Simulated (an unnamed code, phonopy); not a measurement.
Computed results, one entry a study.

## SrBe (hypothetical, Pm-3m): thermal expansion from first principles

It takes space group Pm-3m (No. 221, cubic). Conventional cell: a = 3.698 Å, b = 3.698 Å, c = 3.698 Å, α = 90.00°, β = 90.00°, γ = 90.00°. Nearest to Sr lie 8 Be at 3.20 Å. Be has 8 Sr at 3.20 Å nearest. Farther neighbours are not listed.

```
Sr Be
1.0
     3.69771    0.00000    0.00000
     0.00000    3.69771    0.00000
     0.00000    0.00000    3.69771
Sr Be
1 1
Direct
  0.50000 0.50000 0.50000
  0.00000 0.00000 0.00000
```

```
method                                           : DFT PBEsol, scalar-relativistic, plane waves, PAW
program                                          : the unnamed code and phonopy 4.10.0
settings of one run                              : cutoff 487.2 eV, 12×12×12 k-mesh, Methfessel-Paxton occupations, smearing width 0.2 eV, highest temperature 900 K, 4×4×4 q-mesh
cost                                             : 8 runs, 31 min in all on 4 threads of Arm Neoverse V2, shared host (the runs of this entry)
notes                                            : The structure was built from a prototype and need not be the compound’s stable phase. The program’s warnings: thermal expansion settings. C_P at room temperature is 98 % of the classical 3R an atom. In this metal the study includes the electrons’ free energy, which adds a term that grows with temperature, so the heat capacities need not level off at 3R. The study on the 4×4×4 q-mesh at 10 GPa stopped because modes went imaginary in one of its cells, a sign that the phase is near an instability or that the meshes are too coarse for it.
settings of these figures                        : PBEsol, 487.2 eV, k 12×12×12, q 4×4×4
volume expansion coefficient at 298 K            : 57.94 1e-6/K
C_P at 298 K                                     : 24.36 J/mol-atom/K
entropy at 298 K                                 : 36.1 J/mol-atom/K
isothermal bulk modulus at 298 K                 : 28.14 GPa
Grüneisen parameter at 298 K                     : 1.058
volume at 298 K                                  : 25.77 Å³/atom
principal linear expansion coefficients at 298 K : 19.31, 19.31, 19.31 1e-6/K
```

Near room temperature SrBe (hypothetical) expands by 57.9 × 10⁻⁶/K in volume by PBEsol, with C_P = 24.4 J/(mol K) per mole of atoms and B_T = 28.1 GPa. Between 298.15 and 900 K the bulk modulus falls by 24 % and the Grüneisen parameter grows; in this range the quasi-harmonic approximation, which lacks anharmonicity at fixed volume, tends to overshoot.

[Logs are printed without paths, hosts, clocks, repeated set-up lines and the standing remarks that a program may print on its own settings, such as how far it seeks lower states.]

[Hosts, paths, dates, database ids (printed as entryN), source tags and the programs' standing remarks are cut or masked in the printed files.]

[A step with changed settings may run another functional than the one named; its input shows which.]
